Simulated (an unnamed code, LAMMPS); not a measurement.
# Gaps and forces of glassy 73GeO2-27Al2O3 (mol %) (117 atoms) up the ladder of functionals, part 3 of 3

Aim: see how levels and forces of glassy 73GeO2-27Al2O3 (mol %) (117 atoms) change from semilocal to hybrid functionals, and at what cost.

unnamed code; Kohn-Sham DFT, PBE, PAW (set soft_2), plane waves.

The cell: 24 Ge, 18 Al and 75 O. The quench rate of 10 K/ps is many orders above laboratory rates. The starting topology of bonds comes from the classical model. Only the Γ point is sampled, in a cell whose shortest periodic width is 12 Å.

So far. Step 7 (Functional PBEsol): Forces differ from the reference by 90 meV/Å r.m.s., 8.0 % of their size; the pressure by -3.7 GPa and the gap by -0.055 eV. Step 8 (Another setting: scf.lower_state_search = "light"): Forces differ from the reference by 0 meV/Å r.m.s., 0 % of their size. The change had no effect here: energy, forces and cycles are those of the reference.

**10. What the reference run shows**

The comparisons rest on this run, so its electronic structure is set out here.

Neighbours are counted within 2.23 Å (O-Ge), 2.23 Å (O-Al).

Length of the force by element and coordination:

```csv
element,coordination,atoms,mean length of the force (eV/Å),spread,least,most
Al,all,18,1.84,0.818,0.597,3.60
Al,4,17,1.87,0.835,0.597,3.60
Al,5,1,1.45,0,1.45,1.45
Ge,all,24,1.87,0.87,0.414,3.62
O,all,75,1.68,0.875,0.284,4.33
O,2,56,1.78,0.926,0.284,4.33
O,3,19,1.41,0.628,0.376,2.91
```

Löwdin charges by element and coordination (they lack the spilled electrons, 0.043 e an atom on average):

```csv
element,coordination,atoms,mean charge (e),spread,least,most
Al,all,18,1.38,0.0235,1.35,1.44
Al,4,17,1.38,0.0235,1.35,1.44
Al,5,1,1.36,0,1.36,1.36
Ge,all,24,1.65,0.0198,1.61,1.68
O,all,75,-0.792,0.0452,-0.901,-0.711
O,2,56,-0.788,0.0426,-0.901,-0.714
O,3,19,-0.805,0.05,-0.884,-0.711
```

Density of states as counts of states in windows of 1 eV (from the Fermi level), total and the larger projections:

```csv
from (eV),to (eV),total,O p,Ge p,Ge s
-14,-11,0.0,0.0,0.0,0.0
-11,-10,7.5,4.4,0.2,2.3
-10,-9,12.4,7.4,0.5,3.3
-9,-8,11.3,7.0,0.8,2.3
-8,-7,16.2,10.9,1.4,2.0
-7,-6,33.5,24.9,4.2,0.7
-6,-5,45.9,35.3,6.1,0.3
-5,-4,47.3,38.4,3.8,0.2
-4,-3,52.7,45.4,2.4,0.2
-3,-2,84.9,78.1,2.0,0.2
-2,-1,97.1,92.6,1.2,0.1
-1,0,40.6,39.2,0.3,0.0
0,1,0.5,0.5,0.0,0.0
1,2,0.0,0.0,0.0,0.0
2,3,2.0,0.2,0.1,0.8
3,4,8.9,1.9,1.0,3.4
4,5,15.5,3.0,2.2,5.2
```

The curve was stored every 0.100 eV, coarse against its broadening of 0.08 eV, so these counts are rough.

With fixed occupations the program's Fermi level is the highest filled level; weight inside the gap is the broadening of levels at its edges.

Between -26 and -14 eV lie 390 more states.

The levels nearest the highest filled one (over half full), pooled over k-points and spins:

```csv
level less the highest filled one (eV),occupation
-0.42,2
-0.377,2
-0.362,2
-0.272,2
-0.146,2
0,2
2.21,0
3.24,0
3.5,0
3.75,0
3.83,0
4.08,0
```

Valence density in the ab plane at fractional z = 0.120, with atoms of Ge and Al and O within 0.2 Å of it. It is the smooth field of the valence electrons, not physical close to the nuclei.

Values in e/Å³, 13 rows by 16 columns, each cell a mean:
```
 0  0  0  0  0  0  0  0  0  0  0  0  0  0  1  1
 0  0  0  0  0  0  0  0  0  0  0  0  2  4  1  2
 3  1  0  1  2  0  0  0  0  0  0  1  1  2  0  1
 1  0  0  0  1  0  0  0  0  0  1  1  0  0  0  0
 0  0  0  0  0  0  0  0  0  0  0  0  0  0  0  0
 1  0  1  0  0  0  3 10  0  0  0  0  0  0  1  3
 1  0  0  0  0  0  2  6  0  0  0  0  0  0  1  2
 0  0  0  0  0  1  1  0  0  0  0  0  0  0  0  0
 0  0  0  0  0  0  0  0  0  0  0  0  0  0  0  0
 0  0  0  0  0  0  0  0  0  0  0  0  0  0  0  0
 0  0  0  0  0  1  2  0  0  0  0  0  0  1 14  2
 1  0  0  0  0  0  0  0  0  0  0  0  0  0  3  1
 3  0  0  0  0  0  0  0  0  0  0  0  0  0  0  4
```
Columns run along a (11.8 Å), rows up along b (11.8 Å). Atoms in or near the plane, at fractional coordinates: Ge at (0.90, 0.16), Ge at (0.44, 0.54), Al at (0.47, 0.10), Al at (0.14, 0.71), Al at (0.30, 0.92), O at (0.99, 0.04), O at (0.82, 0.86).

Electrostatic potential energy in the ab plane at fractional z = 0.120, with atoms of Ge and Al and O within 0.2 Å of it. With pseudopotentials it is smooth inside the atoms' cores, unlike the true potential.

Values in eV, 13 rows by 16 columns, each cell a mean:
```
 -3   6   6   1  -7  -7   3   8   9  10  10  10  10   5  -8 -18
 -3   8   9   3  -7  -7   4  10  11  10   7   4 -13 -26 -15 -23
-21  -5  -1  -3 -18   5   8  10  11   9  -5 -21 -10  -5   6   3
  0  -9  -4  -7   2   9   9   9  10   9   1  -8   2   9  10  10
  7  -3  -7   0   8   8   4   2   7  10  10  10  10  10  10  10
  2   6   4   5   7   4 -20 -27  -6   9  11  11  11  10   5 -15
  2   5   1  -7  -3   1 -16 -23  -4   8  11  11  10  10   6 -12
  8   6  -3 -13  -7  -7  -6   5   8  10  11  11  11  11  11  10
  9   8   5   1   4   8   8   8  10  11  11  11  11  11  10  10
  9   9   9   9  10   9   7   9  10  10  10  10  10   6  -1   4
  5   7   7   9  11  -3 -10  -1   3   9   9  10   7 -12 -29 -18
 -2  -4 -10  -1   9   8  -5  -2  -7   7  10  10   8  -5 -20 -15
-21  -5  -9  -2   4   5   0  -6  -1   9  11  11  10   7   3 -24
```
Columns run along a (11.8 Å; values clipped at the 3rd and 97th percentile), rows up along b (11.8 Å). Atoms in or near the plane, at fractional coordinates: Ge at (0.90, 0.16), Ge at (0.44, 0.54), Al at (0.47, 0.10), Al at (0.14, 0.71), Al at (0.30, 0.92), O at (0.99, 0.04), O at (0.82, 0.86).

Mean Löwdin charges: Al +1.38, Ge +1.65, O -0.79 e (they miss 0.59 % of the electrons, so they add up to more than the cell's charge). The largest share in the top eV of filled states is O p (98 % of the projected weight), and in the lowest eV of empty states Ge s (42 % of the projected weight).

**11. Structure statistics**

These statistics describe the geometry on which the runs were made.

Density 3.51 g/cm³, 13.87 Å³ an atom.

g(r), total and by pair (bins of 0.2 Å):

```csv
r (Å),total,O-O,O-Ge,O-Al,Ge-Ge,Ge-Al,Al-Al
1.50,0.04,0.00,0.00,0.19,0.00,0.00,0.00
1.70,4.18,0.00,10.57,7.05,0.00,0.00,0.00
1.90,1.01,0.00,0.96,3.81,0.00,0.00,0.00
2.10,0.02,0.00,0.00,0.11,0.00,0.00,0.00
2.30,0.03,0.04,0.00,0.09,0.00,0.00,0.00
2.50,0.28,0.56,0.06,0.08,0.00,0.00,0.62
2.70,1.48,3.43,0.05,0.06,0.00,0.00,1.67
2.90,1.49,2.95,0.13,0.45,0.00,1.04,3.83
3.10,0.89,1.21,0.11,0.44,0.92,2.61,3.23
3.30,1.06,0.68,0.66,1.14,4.50,2.18,2.17
3.50,0.82,0.51,0.91,0.93,1.32,1.35,2.00
3.70,0.96,0.69,1.28,1.52,0.49,0.10,0.57
3.90,0.77,0.36,1.09,1.42,0.15,0.58,0.54
4.10,0.98,0.62,1.48,1.23,0.93,0.53,1.18
4.30,1.21,0.73,1.81,1.55,1.46,0.82,0.67
4.50,1.23,0.85,1.81,1.56,0.77,0.94,0.39
4.70,1.07,1.26,0.98,0.78,0.81,1.15,1.27
4.90,0.94,1.18,0.78,0.60,1.22,0.81,1.15
5.10,0.99,1.32,0.61,0.77,1.30,0.92,0.76
5.30,1.06,1.52,0.62,0.62,1.03,1.12,1.28
5.50,1.02,1.27,0.69,0.84,1.19,1.28,0.52
5.70,0.97,0.97,0.95,0.91,1.17,0.92,1.48
```

Bonds by pair of elements; cutoffs follow the first minimum of g(r), held within bounds set by covalent radii, and pairs that aren't listed don't count as bonded:

```csv
pair A-B,cutoff (Å),bonds,mean length (Å),spread (Å),shortest (Å),B about A,A about B
O-Ge,2.23,96,1.73,0.047,1.63,1.28,4
O-Al,2.23,73,1.78,0.105,1.59,0.973,4.06
```

How many atoms have how many bonded neighbours:

```csv
element,mean,2,3,4,5
Al,4.06,0,0,17,1
Ge,4,0,0,24,0
O,2.25,56,19,0,0
```

Oxygen atoms by the number of network formers (Si, P, Ge, B, Al, As, Ga) bound to them:

```csv
network formers bound to O,O atoms,per cent
0,0,0
1,0,0
2,56,74.7
3,19,25.3
```

Network units: each former by its oxygen neighbours and how many of them bridge to another former:

```csv
former,O neighbours,bridging O,atoms
Ge,4,4,24
Al,4,4,17
Al,5,5,1
```

Rings of the network by King's shortest-path rule, up to 12 atoms, one path for each pair of neighbours; H, halogens, alkali and alkaline-earth atoms are left out, and the last column divides by all other atoms, bonded or not:

```csv
ring size (atoms),rings,per network atom
4,4,0.034
6,9,0.077
8,23,0.197
10,36,0.308
12,29,0.248
```

For some of the pairs, g(r) has its first main peak near 2.8 Å (O-O), 1.7 Å (O-Ge), 1.8 Å (O-Al), 3.3 Å (Ge-Ge), 3.2 Å (Ge-Al) and 2.9 Å (Al-Al). With the cutoffs above, 94 % of Al atoms have 4, all Ge atoms have 4 and 75 % of O atoms have 2 bonded neighbours. 75 % of the oxygens bridge two formers (Ge and Al) and 0 % are non-bridging; 25 % join three. The commonest Ge unit has 4 oxygens, 4 of them shared with other formers (24 of 24 atoms). Rings of 10 atoms are the most common (36 % of those counted); sizes run from 4 to 12, where the search stops.

Local excerpt of 9 atoms (numbers count through the whole input) about Al42, which has 5 bonded neighbours where the commonest count for Al is 4; x, y, z are measured from there.

```csv
atom,x,y,z,distance (Å),bonds,Löwdin charge (e),Fx,Fy,Fz (eV/Å)
Al42,0.00,0.00,0.00,0.00,5,1.36,-0.41,1.37,0.23
O49,-0.49,-1.55,0.40,1.67,3,-0.88,0.19,-2.74,0.95
O45,1.03,0.93,-1.05,1.74,3,-0.85,0.81,0.02,-0.39
O93,1.41,-0.38,1.16,1.87,3,-0.87,0.27,-0.24,0.08
O48,-1.04,1.24,1.00,1.90,3,-0.86,-0.19,-0.31,-1.33
O110,-1.50,0.22,-1.28,1.99,3,-0.86,0.43,-0.43,0.12
Al41,-1.89,1.75,-0.51,2.63,4,1.39,0.25,-0.60,0.25
Al28,0.87,-2.02,1.63,2.73,4,1.39,-1.34,3.26,-0.74
Al25,1.93,2.10,-0.04,2.85,4,1.39,-0.99,-0.17,-0.36
```

The column of bonds counts only the pairs O-Ge within 2.23 Å, O-Al within 2.23 Å; other neighbours, such as metal atoms beside each other in a compound, aren't counted, and periodic images can show an atom twice.

**12. Summary of results**

```
free energy per atom                             : -1327.7611 eV/atom
pressure                                         : 8.872 GPa
r.m.s. force component                           : 1.126 eV/Å
gap (highest filled to lowest empty level) : 2.21 eV
wall time of the 6 DFT runs                      : 15 min
```

In words: In order of size, the gap is 2.10 eV (LDA), 2.16 eV (PBEsol), 2.21 eV (PBE), 2.80 eV (r2SCAN) and 3.97 eV (HSE06). Scf.lower_state_search = "light" had no effect here: forces stay within 0.002 meV/Å and the energy within 0.002 meV/atom. Among the changes of functional, dispersion, potentials or spin set against this reference, functional LDA moves the forces most, by 186 meV/Å r.m.s. (17 %). The gap changes by +1.76 eV with HSE06.

The highest filled and lowest empty levels differ by 2.21 eV (at Γ alone); a semilocal functional tends to put such gaps too low. In a disordered cell it changes from sample to sample, and tail or defect levels can set it. With the cutoffs above, 94 % of Al atoms have 4, all Ge atoms have 4 and 75 % of O atoms have 2 bonded neighbours. 75 % of the oxygens bridge two formers (Ge and Al) and 0 % are non-bridging; 25 % join three.

What to keep in mind: The force components of 1.1 eV/Å r.m.s. come partly from thermal motion and partly from the difference between the classical potential and DFT. The classical run held zero pressure, yet DFT finds 8.9 GPa in this frame, which points to a density or bond lengths far off those of this functional.

Measured cost of this study's runs, whether or not they are used above (Al6Ge8O25, 117 atoms), on shared hosts:

| program | run | level | k-mesh | cutoff | hardware | runs | wall time |
| --- | --- | --- | --- | --- | --- | --- | --- |
| unnamed code | SCF and DOS | PBE | 1×1×1 | 420 eV | 4 threads of Arm Neoverse V2 | 2 | 32 to 41 s each |
| unnamed code | SCF and DOS | HSE06 | 1×1×1 | 420 eV | 4 threads of Arm Neoverse V2 | 1 | 12 min |
| unnamed code | SCF and DOS | r2SCAN | 1×1×1 | 500 eV | 4 threads of Arm Neoverse V2 | 1 | 72 s |
| unnamed code | SCF and DOS | LDA | 1×1×1 | 420 eV | 4 threads of Arm Neoverse V2 | 1 | 33 s |
| unnamed code | SCF and DOS | PBEsol | 1×1×1 | 420 eV | 4 threads of Arm Neoverse V2 | 1 | 34 s |

[Logs are printed without paths, hosts, clocks, repeated set-up lines and the standing remarks that a program may print on its own settings, such as how far it seeks lower states.]

[Hosts, paths, dates, database ids (printed as entryN), source tags and the programs' standing remarks are cut or masked in the printed files.]
